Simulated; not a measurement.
**The perfect SiC wire along [111], 12 atoms a period, H-terminated**

What gap, if any, does the SiC wire along [111], 12 atoms a period, H-terminated have, and how does it change with the functional and under strain?

Method: DFT PBE, plane waves, PAW; relaxation of a wire's period, in the first sound run; inputs show where later runs differ.

**1. Set-up**

The cell holds 30 atoms: 6 Si, 6 C and 18 H. Cell: a = 12.298 Å, b = 12.818 Å, c = 7.586 Å, α = 90.0°, β = 90.0°, γ = 90.0°. Vacuum lies along a and b. The structure's axis is c.

**2. Relaxing the period**

Band widths follow the bond lengths, so the wire is relaxed first. The atoms and the third cell vector are free; the box across stays fixed as vacuum. A Fermi-Dirac smearing is set since the result may be a metal. The pressure printed is a third of the stress's trace over the whole box, vacuum included; only the stress along the axis is relaxed.

input.yaml reads:

```yaml
crystal:
  lattice:
    - [12.298, 0.0, 0.0]
    - [0.0, 12.818, 0.0]
    - [0.0, 0.0, 7.5863825372]
  atoms:
    - { symbol: Si, position: [0.374064886, 0.512876955, 0.0] }
    - { symbol: Si, position: [0.625904836, 0.512876955, 0.0] }
    - { symbol: C, position: [0.374064886, 0.512876955, 0.25] }
    - { symbol: C, position: [0.625904836, 0.512876955, 0.25] }
    - { symbol: H, position: [0.499984861, 0.335002633, 0.26874392] }
    - { symbol: H, position: [0.528307668, 0.706440081, 0.26874392] }
    - { symbol: H, position: [0.723502004, 0.706440081, 0.26874392] }
    - { symbol: H, position: [0.299705139, 0.471686982, 0.299210982] }
    - { symbol: H, position: [0.374064886, 0.595256899, 0.299210982] }
    - { symbol: H, position: [0.700264583, 0.471686982, 0.299210982] }
    - { symbol: Si, position: [0.499984861, 0.44312631, 0.333333333] }
    - { symbol: Si, position: [0.625904836, 0.652378243, 0.333333333] }
    - { symbol: C, position: [0.499984861, 0.44312631, 0.583333333] }
    - { symbol: C, position: [0.625904836, 0.652378243, 0.583333333] }
    - { symbol: H, position: [0.402387693, 0.636689437, 0.602077253] }
    - { symbol: H, position: [0.625904836, 0.265251989, 0.602077253] }
    - { symbol: H, position: [0.723502004, 0.427437505, 0.602077253] }
    - { symbol: H, position: [0.425625114, 0.401936338, 0.632544315] }
    - { symbol: H, position: [0.625904836, 0.734758187, 0.632544315] }
    - { symbol: H, position: [0.700264583, 0.611188271, 0.632544315] }
    - { symbol: Si, position: [0.499984861, 0.582627599, 0.666666667] }
    - { symbol: Si, position: [0.625904836, 0.373375666, 0.666666667] }
    - { symbol: C, position: [0.499984861, 0.582627599, 0.916666667] }
    - { symbol: C, position: [0.625904836, 0.373375666, 0.916666667] }
    - { symbol: H, position: [0.276467718, 0.566938793, 0.935410586] }
    - { symbol: H, position: [0.374064886, 0.404753278, 0.935410586] }
    - { symbol: H, position: [0.723502004, 0.566938793, 0.935410586] }
    - { symbol: H, position: [0.499984861, 0.665007543, 0.965877649] }
    - { symbol: H, position: [0.551545089, 0.332185694, 0.965877649] }
    - { symbol: H, position: [0.700264583, 0.332185694, 0.965877649] }
kpoints:
  mp_grid: { grid: [1, 1, 11] }
scf:
  occupations: { method: fermi_dirac, width: 0.05 }
hamiltonian:
  xc: pbe
relax:
  cell: { fix: [a, b, alpha, beta, gamma] }
  max_steps: 60
```

On the command line:

```
$ dft run input.yaml --threads 4 --pin off --max-ram 16384MiB --backend cpu --events-out ev --progress --plain --runs-dir out
```

Numbers of over 12 decimals in the logs are rounded to 6 here.

The program printed:

```text
Engine: dft, aarch64-unknown-linux-gnu
Pseudopotentials: kind: paw
Pseudopotential: Si, paw, valence charge 4, recommended cutoff 420 eV (normal), Si.paw
Pseudopotential: C, paw, valence charge 4, recommended cutoff 420 eV (normal), C.paw
Pseudopotential: H, paw, valence charge 1, recommended cutoff 420 eV (normal), H.paw
Functional definition: PBE
  parameter kappa = 0.804
  parameter beta = 0.066725
  exchange = pbe_x(kappa = kappa, mu = beta*pi^2/3)
  correlation = pbe_c(beta = beta)
Crystal: 30 atoms, lattice volume = 1195.885 Å³
Basis set: ecut = 420 eV, 23367 PW (Γ), exchange–correlation on 180×180×108 points (8 copies of the dense FFT grid, shifted against one another)
Bands: 63, of which v1, the nominal top of the filled ones, is band 33 counted from 1 (32 counted from 0)
Symmetry: 1 space group operations
Space group: P1 (ITA 1), of the structure as read, at distance tolerance 1.1e-4 Å
k-points: 6 of 11 (time reversal used)
Non-local potential: Si, projectors of the file, l = 0: 2, l = 1: 2, l = 2: 2
Non-local potential: C, projectors of the file, l = 0: 2, l = 1: 2, l = 2: 1
Non-local potential: H, projectors of the file, l = 0: 2, l = 1: 1
PAW form: soft (Blöchl's): semilocal exchange-correlation on the pseudo side does not see the compensation charge
PAW one-centre angular grid: Si, 110 points (default); XC on 64 Gauss nodes
PAW one-centre angular grid: C, 110 points (default); XC on 64 Gauss nodes
PAW one-centre angular grid: H, 110 points (default); XC on 64 Gauss nodes
Initial density: superposition of atomic densities (neutral atoms: chi_scale 0, normalization atom), corrected by the library's trained network
Initial wavefunctions: pseudopotential atomic-orbital guess
Functional: x = pbe(κ = 0.804, μ = 0.219515), c = pbe(β = 0.066725)
SCF iter   1: F=—  HF=-5609.407434 eV  |F-HF|=—  |Δ(HF+E_count)|=         —  Δρ=1.99e-3  dr2=5.67e-2  ethr=1.77e-3  ⟨swp⟩=8.0  Hψ=2305  notcnv=0  defer=53
preconditioner: auto → Resta (q_TF=auto, 1.683 Å⁻¹)  ε∞=1.6  [insulator: Δε(μ)=4.629 eV  Ē_g=11.380 eV  σ=0.050 eV  W_gap=1.00  n_scr=88 (ndim 8)  ℏωp=8.7 eV  f_vac=0.685  D(μ)=0.00/eV (n_scr^D=0)  ε∞_Penn≈1.6  vacuum switching on, ρ_ref=9.4e-3 e/Å³]
SCF iter   2: F=—  HF=-5609.410401 eV  |F-HF|=—  |Δ(HF+E_count)|=   2.97e-3  Δρ=7.43e-4  dr2=7.01e-3  ethr=8.59e-5  ⟨swp⟩=2.0  Hψ=598  notcnv=0  defer=147
SCF iter   3: F=—  HF=-5609.415977 eV  |F-HF|=—  |Δ(HF+E_count)|=   5.58e-3  Δρ=3.25e-4  dr2=1.26e-3  ethr=1.06e-5  ⟨swp⟩=2.0  Hψ=446  notcnv=0  defer=147
SCF iter   4: F=—  HF=-5609.417657 eV  |F-HF|=—  |Δ(HF+E_count)|=   1.68e-3  Δρ=8.35e-5  dr2=7.74e-5  ethr=1.91e-6  ⟨swp⟩=2.0  Hψ=459  notcnv=0  defer=147
SCF iter   5: F=—  HF=-5609.418114 eV  |F-HF|=—  |Δ(HF+E_count)|=   4.57e-4  Δρ=2.29e-5  dr2=6.90e-6  ethr=1.17e-7  ⟨swp⟩=2.0  Hψ=560  notcnv=0  defer=147
SCF iter   6: F=—  HF=-5609.418116 eV  |F-HF|=—  |Δ(HF+E_count)|=   1.90e-6  Δρ=6.77e-6  dr2=5.58e-7  ethr=1.04e-8  ⟨swp⟩=2.0  Hψ=421  notcnv=0  defer=147
SCF iter   7: F=-5609.418117 eV  HF=-5609.418117 eV  |F-HF|=1.16e-7  |Δ(HF+E_count)|=   5.97e-7  Δρ=2.35e-6  dr2=6.73e-8  ethr=1.52e-10  ⟨swp⟩=5.0  Hψ=1175  notcnv=0
SCF 1 converged in 7 iterations: F = -5609.418117 eV  dr2 = 6.73e-8
  greatest PAW one-centre occupation: 0.643 electrons in one spin orbital (limit 2), on the C atom at site 23 (counted from 0), in its partial waves of l = 0
relax step   1: F+E_penalty+E_count = -5609.41811667 eV  Δ(F+E_penalty+E_count) = +0.000e0 eV  max|allowed force component| = 8.831e-1 eV/Å  Δτ_max = 0.0000 Å  P = +0.045 GPa  Ω = 1195.885 Å³  fix = [a, b, alpha, beta, gamma]  reactions: a -0.092, b -0.092 GPa; alpha -0.000, beta +0.000, gamma +0.000 GPa/rad  (7 SCF iters, dr2 threshold 1.00e-7 eV, accepted)
Crystal: 30 atoms, lattice volume = 1221.282 Å³
Basis set: ecut = 420 eV, 23859 PW (Γ), exchange–correlation on 180×180×108 points (8 copies of the dense FFT grid, shifted against one another)
Initial density: handed on by an earlier stage of this run
Initial wavefunctions: those handed on with the density
iter 1 solved again at ethr=6.17e-4 eV; its pass at ethr=3.10e-3 eV (dr2=4.07e-1 eV) is discarded
SCF iter   1: F=—  HF=-5609.793353 eV  |F-HF|=—  |Δ(HF+E_count)|=         —  Δρ=7.41e-3  dr2=4.24e-1  ethr=6.17e-4  ⟨swp⟩=6.2  Hψ=1979  notcnv=0
preconditioner: auto → Resta (q_TF=auto, 1.678 Å⁻¹)  ε∞=1.6  [insulator: Δε(μ)=4.987 eV  Ē_g=11.368 eV  σ=0.050 eV  W_gap=1.00  n_scr=88 (ndim 8)  ℏωp=8.6 eV  f_vac=0.691  D(μ)=0.00/eV (n_scr^D=0)  ε∞_Penn≈1.6  vacuum switching on, ρ_ref=9.4e-3 e/Å³]
SCF iter   2: F=—  HF=-5609.705323 eV  |F-HF|=—  |Δ(HF+E_count)|=   8.80e-2  Δρ=3.28e-3  dr2=6.56e-2  ethr=6.17e-4  ⟨swp⟩=2.3  Hψ=654  notcnv=0  defer=18
SCF iter   3: F=—  HF=-5609.703997 eV  |F-HF|=—  |Δ(HF+E_count)|=   1.33e-3  Δρ=6.53e-4  dr2=3.51e-3  ethr=9.94e-5  ⟨swp⟩=2.7  Hψ=632  notcnv=0  defer=47
SCF iter   4: F=—  HF=-5609.704102 eV  |F-HF|=—  |Δ(HF+E_count)|=   1.04e-4  Δρ=2.21e-4  dr2=6.22e-4  ethr=5.32e-6  ⟨swp⟩=2.0  Hψ=533  notcnv=0  defer=47
SCF iter   5: F=—  HF=-5609.704153 eV  |F-HF|=—  |Δ(HF+E_count)|=   5.16e-5  Δρ=3.93e-5  dr2=1.48e-5  ethr=9.42e-7  ⟨swp⟩=2.0  Hψ=515  notcnv=0  defer=47
SCF iter   6: F=-5609.704164 eV  HF=-5609.704163 eV  |F-HF|=3.14e-7  |Δ(HF+E_count)|=   1.01e-5  Δρ=1.00e-5  dr2=1.14e-6  ethr=4.55e-9  ⟨swp⟩=5.0  Hψ=1113  notcnv=0
SCF 2 converged in 6 iterations: F = -5609.704164 eV  dr2 = 1.14e-6
  greatest PAW one-centre occupation: 0.646 electrons in one spin orbital (limit 2), on the C atom at site 23 (counted from 0), in its partial waves of l = 0
relax step   2: F+E_penalty+E_count = -5609.70416381 eV  Δ(F+E_penalty+E_count) = -2.860e-1 eV  max|allowed force component| = 3.059e-1 eV/Å  Δτ_max = 0.1129 Å  P = -0.085 GPa  Ω = 1221.282 Å³  energy of the carried Pulay correction = -9.375e-3 eV  fix = [a, b, alpha, beta, gamma]  reactions: a -0.041, b -0.041 GPa; alpha -0.001, beta -0.000, gamma +0.000 GPa/rad  (6 SCF iters, dr2 threshold 3.00e-6 eV, accepted)
Crystal: 30 atoms, lattice volume = 1221.630 Å³
iter 1 solved again at ethr=5.19e-5 eV; its pass at ethr=3.10e-3 eV (dr2=3.43e-2 eV) is discarded
SCF iter   1: F=—  HF=-5609.748233 eV  |F-HF|=—  |Δ(HF+E_count)|=         —  Δρ=2.06e-3  dr2=3.38e-2  ethr=5.19e-5  ⟨swp⟩=5.3  Hψ=1613  notcnv=0
preconditioner: auto → Resta (q_TF=auto, 1.677 Å⁻¹)  ε∞=1.6  [insulator: Δε(μ)=5.042 eV  Ē_g=11.425 eV  σ=0.050 eV  W_gap=1.00  n_scr=88 (ndim 8)  ℏωp=8.6 eV  f_vac=0.688  D(μ)=0.00/eV (n_scr^D=0)  ε∞_Penn≈1.6  vacuum switching on, ρ_ref=9.5e-3 e/Å³]
[...]
Initial wavefunctions: pseudopotential atomic-orbital guess (no wavefunctions were taken with the density)
iter 1 solved again at ethr=1.77e-6 eV; its pass at ethr=3.10e-3 eV (dr2=1.17e-3 eV) is discarded
SCF iter   1: F=—  HF=-5609.764030 eV  |F-HF|=—  |Δ(HF+E_count)|=         —  Δρ=8.82e-5  dr2=6.54e-6  ethr=1.77e-6  ⟨swp⟩=6.8  Hψ=3405  notcnv=0  defer=1
eigensolver tolerance schedule: the retry pair's looser diagonalisation over-reported the residual by 178.05 of it (diagonalisation noise at 0.11 of the residual, at the tolerance the schedule requests for it); recorded, not acted on — ethr = c·dr2/N_el stays at c = 1.0e-1
preconditioner: auto → Resta (q_TF=auto, 1.678 Å⁻¹)  ε∞=1.6  [insulator: Δε(μ)=5.020 eV  Ē_g=11.422 eV  σ=0.050 eV  W_gap=1.00  n_scr=88 (ndim 8)  ℏωp=8.6 eV  f_vac=0.687  D(μ)=0.00/eV (n_scr^D=0)  ε∞_Penn≈1.6  vacuum switching on, ρ_ref=9.5e-3 e/Å³]
SCF iter   2: F=—  HF=-5609.767890 eV  |F-HF|=—  |Δ(HF+E_count)|=   3.86e-3  Δρ=4.46e-5  dr2=1.80e-6  ethr=9.91e-9  ⟨swp⟩=2.8  Hψ=722  notcnv=0  defer=1
SCF iter   3: F=—  HF=-5609.769666 eV  |F-HF|=—  |Δ(HF+E_count)|=   1.78e-3  Δρ=1.67e-5  dr2=2.67e-7  ethr=2.72e-9  ⟨swp⟩=2.0  Hψ=574  notcnv=0  defer=1
SCF iter   4: F=—  HF=-5609.770113 eV  |F-HF|=—  |Δ(HF+E_count)|=   4.48e-4  Δρ=1.26e-6  dr2=1.81e-8  ethr=4.05e-10  ⟨swp⟩=3.0  Hψ=668  notcnv=0  defer=1
SCF iter   5: F=—  HF=-5609.770115 eV  |F-HF|=—  |Δ(HF+E_count)|=   1.63e-6  Δρ=4.60e-7  dr2=3.28e-9  ethr=2.74e-11  ⟨swp⟩=2.0  Hψ=534  notcnv=0  defer=1
SCF iter   6: F=—  HF=-5609.770115 eV  |F-HF|=—  |Δ(HF+E_count)|=   4.07e-8  Δρ=1.92e-7  dr2=6.14e-10  ethr=4.96e-12  ⟨swp⟩=2.0  Hψ=466  notcnv=0  defer=1
SCF iter   7: F=-5609.770115 eV  HF=-5609.770115 eV  |F-HF|=3.75e-10  |Δ(HF+E_count)|=  4.34e-10  Δρ=3.42e-8  dr2=1.77e-11  ethr=1.00e-12  ⟨swp⟩=5.0  Hψ=1081  notcnv=0
SCF 8 converged in 7 iterations: F = -5609.770115 eV  dr2 = 1.77e-11
relax step   8: F+E_penalty+E_count = -5609.77011515 eV  Δ(F+E_penalty+E_count) = -1.129e-2 eV  max|allowed force component| = 5.959e-3 eV/Å  Δτ_max = 0.0000 Å  P = +0.003 GPa  Ω = 1220.105 Å³  fix = [a, b, alpha, beta, gamma]  reactions: a -0.003, b -0.005 GPa; alpha -0.000, beta -0.000, gamma +0.000 GPa/rad  stress off target by 1.57e-2 GPa on what of the cell is left free  SCF on the basis re-selected at this cell (its energy is not comparable with the rows above)  (7 SCF iters)
basis re-selected at this cell: Δ(F+E_penalty+E_count) = -1.129e-2 eV, ΔP = +0.011 GPa vs the last step (what re-selecting the basis moved, of the pressure what is left beyond the Pulay correction that the steps carried, after the strain that the cell walked since its last selection, with what the two solves' SCF thresholds leave and, on support functions, any second-order correction that the steps lacked; it is no m [...]
SCF converged after 7 iterations
Free energy (F): -5609.770115 eV
Harris-Foulkes:  -5609.770115 eV  (|F-HF|=3.75e-10)
Internal energy: -5609.770115 eV  (E = F + TS)
E sigma→0 (E₀):  -5609.770115 eV
Fermi energy:    -2.070639 eV
--- Per-component energies (eV) ---
  E_band       = -588.368949
  E_kinetic    = 1043.584909
  E_local      = -9491.077030  (includes V_loc(G=0)·N_el)
  E_nonlocal   = 343.521583
  E_hartree    = 4217.596751
  E_xc         = -785.397368
  E_vxc        = -851.200370  (∫ρ·V_xc dr)
  E_paw        = -3683.212537  (= ΣΔE_a)
  E_vpaw       = -68.368495  (= ΣTr[D̂ρ^β])
  E_aug_tail   = -0.023323  (compensation charges beyond the density's cutoff)
  E_ewald      = 2745.236900
  E_smearing   = -0.000000  (= −TS)
  E_closure    = 0.000000  (closes the sum)
  Σ components = -5609.770115   (vs F -5609.770115, Δ=0.00e0)
--- Forces (eV/Å), atoms counted from 1 ---
  atom   1  Si    -0.00279656    -0.00079577     0.00012018
  atom   2  Si     0.00096411     0.00002434     0.00348006
  atom   3  C     -0.00135058     0.00595928    -0.00226171
  atom   4  C     -0.00052456     0.00066943     0.00141850
  atom   5  H     -0.00064480    -0.00127042    -0.00106696
  atom   6  H      0.00031110    -0.00063949     0.00097732
  atom   7  H     -0.00244548    -0.00119570     0.00306388
  atom   8  H      0.00389676     0.00013223    -0.00081738
  atom   9  H      0.00143730    -0.00537500    -0.00230537
  atom  10  H     -0.00231519    -0.00161414    -0.00255605
  atom  11  Si    -0.00043249    -0.00076792     0.00340986
  atom  12  Si     0.00073814     0.00300203     0.00018674
  atom  13  C      0.00097775    -0.00014665     0.00140896
  atom  14  C      0.00578186    -0.00186205    -0.00229361
  atom  15  H     -0.00073942     0.00120878    -0.00102674
  atom  16  H      0.00018320     0.00273189     0.00309215
  atom  17  H     -0.00075587     0.00003326     0.00102610
  atom  18  H     -0.00025081     0.00278769    -0.00254525
  atom  19  H     -0.00181198    -0.00339421    -0.00081665
  atom  20  H     -0.00537110     0.00144329    -0.00232175
  atom  21  Si    -0.00039248     0.00099272     0.00345714
  atom  22  Si     0.00206920    -0.00215194     0.00008310
  atom  23  C     -0.00055066    -0.00077333     0.00137528
  atom  24  C     -0.00446223    -0.00428276    -0.00229646
  atom  25  H      0.00220517    -0.00148678     0.00305082
  atom  26  H      0.00041331     0.00054354     0.00094128
  atom  27  H      0.00138779     0.00006652    -0.00105003
  atom  28  H      0.00256059    -0.00118806    -0.00252602
  atom  29  H      0.00397884     0.00399641    -0.00234666
  atom  30  H     -0.00206187     0.00335250    -0.00085026
  max |Σ_I F_I| component: 1.05e-5 eV/Å
--- Stress (GPa, compression-positive) ---
       -0.003067      -0.000045       0.000058
       -0.000045      -0.004830       0.000200
        0.000058       0.000200       0.015742
  P = ⅓ Tr σ = 0.0026 GPa (0.026 kbar)
--- Relaxed structure (7 steps of the walk, 7 accepted, 1 SCFs on fresh bases) ---
  F+E_penalty+E_count = -5609.77011515 eV   max|allowed force component| = 5.959e-3 eV/Å   (the final SCF, on the basis selected at the relaxed cell)
  cell:  # Å, volume = 1220.1047 Å³
    - [12.298, 0, 0]
    - [0, 12.818, 0]
    - [0, 0, 7.740025]
  atoms:
    - { symbol: Si, position: [0.370562, 0.516812, 0.00389058] }
    - { symbol: Si, position: [0.624831, 0.513693, 0.00338838] }
    - { symbol: C, position: [0.373583, 0.504799, 0.246764] }
    - { symbol: C, position: [0.622514, 0.516464, 0.247499] }
    - { symbol: H, position: [0.505023, 0.332325, 0.276171] }
    - { symbol: H, position: [0.541272, 0.717982, 0.261858] }
    - { symbol: H, position: [0.736081, 0.702640, 0.281453] }
    - { symbol: H, position: [0.302252, 0.459128, 0.287957] }
    - { symbol: H, position: [0.363779, 0.583315, 0.302591] }
    - { symbol: H, position: [0.696487, 0.475594, 0.292225] }
    - { symbol: Si, position: [0.501254, 0.443652, 0.336719] }
    - { symbol: Si, position: [0.631233, 0.653354, 0.337219] }
    - { symbol: C, position: [0.504922, 0.444167, 0.580832] }
    - { symbol: C, position: [0.618838, 0.656857, 0.580086] }
    - { symbol: H, position: [0.397423, 0.633810, 0.609491] }
    - { symbol: H, position: [0.616090, 0.256665, 0.614914] }
    - { symbol: H, position: [0.727436, 0.410757, 0.595180] }
    - { symbol: H, position: [0.431025, 0.403166, 0.625554] }
    - { symbol: H, position: [0.613249, 0.738971, 0.621221] }
    - { symbol: H, position: [0.694617, 0.625783, 0.635956] }
    - { symbol: Si, position: [0.499821, 0.581350, 0.670050] }
    - { symbol: Si, position: [0.624068, 0.368458, 0.670589] }
    - { symbol: C, position: [0.498457, 0.578012, 0.914163] }
    - { symbol: C, position: [0.633463, 0.377023, 0.913446] }
    - { symbol: H, position: [0.273592, 0.579193, 0.948088] }
    - { symbol: H, position: [0.357220, 0.409712, 0.928626] }
    - { symbol: H, position: [0.723414, 0.572484, 0.942821] }
    - { symbol: H, position: [0.498355, 0.659911, 0.958890] }
    - { symbol: H, position: [0.567511, 0.329627, 0.969349] }
    - { symbol: H, position: [0.710370, 0.340606, 0.954604] }
```

The job ended after 72 s (4 threads of Arm Neoverse V2, shared host; peak memory 1.9 GiB; 4.7 min of CPU time).

Relaxation path:

| step | energy less that of the first step (eV) | largest force component (eV/Å) | pressure (GPa) | volume (Å³) |
| --- | --- | --- | --- | --- |
| 1 | 0.0000 | 0.8831 | 0.05 | 1195.89 |
| 2 | -0.2860 | 0.3059 | -0.09 | 1221.28 |
| 3 | -0.3223 | 0.0526 | -0.08 | 1221.63 |
| 4 | -0.3356 | 0.1049 | 0.07 | 1219.16 |
| 5 | -0.3394 | 0.0328 | 0.01 | 1220.01 |
| 6 | -0.3404 | 0.0071 | 0.00 | 1220.32 |
| 7 | -0.3407 | 0.0056 | -0.01 | 1220.10 |
| 8* | -0.3520 | 0.0060 | 0.00 | 1220.10 |

Relaxation steps marked * repeat the geometry before them on a plane-wave basis chosen anew for their cell, so energy and pressure can jump there.

| cell as run | before | after | change |
| --- | --- | --- | --- |
| c (Å) | 7.586 | 7.740 | +2.0 % |

The atoms that moved most (Å, along periodic axes as changes of fractional coordinates times the final cell, across vacuum about the mean position):

| atom | dx | dy | dz | length |
| --- | --- | --- | --- | --- |
| H17 | 0.048 | -0.214 | -0.053 | 0.226 |
| H6 | 0.159 | 0.148 | -0.053 | 0.224 |
| H26 | -0.207 | 0.064 | -0.053 | 0.223 |
| H20 | -0.069 | 0.187 | 0.026 | 0.201 |
| H29 | 0.196 | -0.033 | 0.027 | 0.201 |
| H9 | -0.126 | -0.153 | 0.026 | 0.200 |
| H16 | -0.121 | -0.110 | 0.099 | 0.191 |
| H7 | 0.155 | -0.049 | 0.098 | 0.190 |

The relaxed structure:

```cif
data_structure
_symmetry_space_group_name_H-M 'P 1'
_symmetry_Int_Tables_number 1
_cell_length_a 12.2980
_cell_length_b 12.8180
_cell_length_c 7.7400
_cell_angle_alpha 90.000
_cell_angle_beta 90.000
_cell_angle_gamma 90.000
_cell_volume 1220.10
loop_
_atom_site_label
_atom_site_type_symbol
_atom_site_fract_x
_atom_site_fract_y
_atom_site_fract_z
_atom_site_occupancy
Si1 Si 0.37056 0.51681 0.00389 1
Si2 Si 0.62483 0.51369 0.00339 1
C3 C 0.37358 0.50480 0.24676 1
C4 C 0.62251 0.51646 0.24750 1
H5 H 0.50502 0.33233 0.27617 1
H6 H 0.54127 0.71798 0.26186 1
H7 H 0.73608 0.70264 0.28145 1
H8 H 0.30225 0.45913 0.28796 1
H9 H 0.36378 0.58332 0.30259 1
H10 H 0.69649 0.47559 0.29223 1
Si11 Si 0.50125 0.44365 0.33672 1
Si12 Si 0.63123 0.65335 0.33722 1
C13 C 0.50492 0.44417 0.58083 1
C14 C 0.61884 0.65686 0.58009 1
H15 H 0.39742 0.63381 0.60949 1
H16 H 0.61609 0.25667 0.61491 1
H17 H 0.72744 0.41076 0.59518 1
H18 H 0.43103 0.40317 0.62555 1
H19 H 0.61325 0.73897 0.62122 1
H20 H 0.69462 0.62578 0.63596 1
Si21 Si 0.49982 0.58135 0.67005 1
Si22 Si 0.62407 0.36846 0.67059 1
C23 C 0.49846 0.57801 0.91416 1
C24 C 0.63346 0.37702 0.91345 1
H25 H 0.27359 0.57919 0.94809 1
H26 H 0.35722 0.40971 0.92863 1
H27 H 0.72341 0.57248 0.94282 1
H28 H 0.49836 0.65991 0.95889 1
H29 H 0.56751 0.32963 0.96935 1
H30 H 0.71037 0.34061 0.95460 1
```

This step gave:

```yaml
cell_length_along_the_wire: 7.740 Å
```

The cell's length comes to 7.740 Å with spin left out.

(Part 1 of 4 ends here.)

[Logs are printed without paths, hosts, clocks, repeated set-up lines and the standing remarks that a program may print on its own settings, such as how far it seeks lower states.]

[Hosts, paths, dates, database ids (printed as entryN), source tags and the programs' standing remarks are cut or masked in the printed files.]
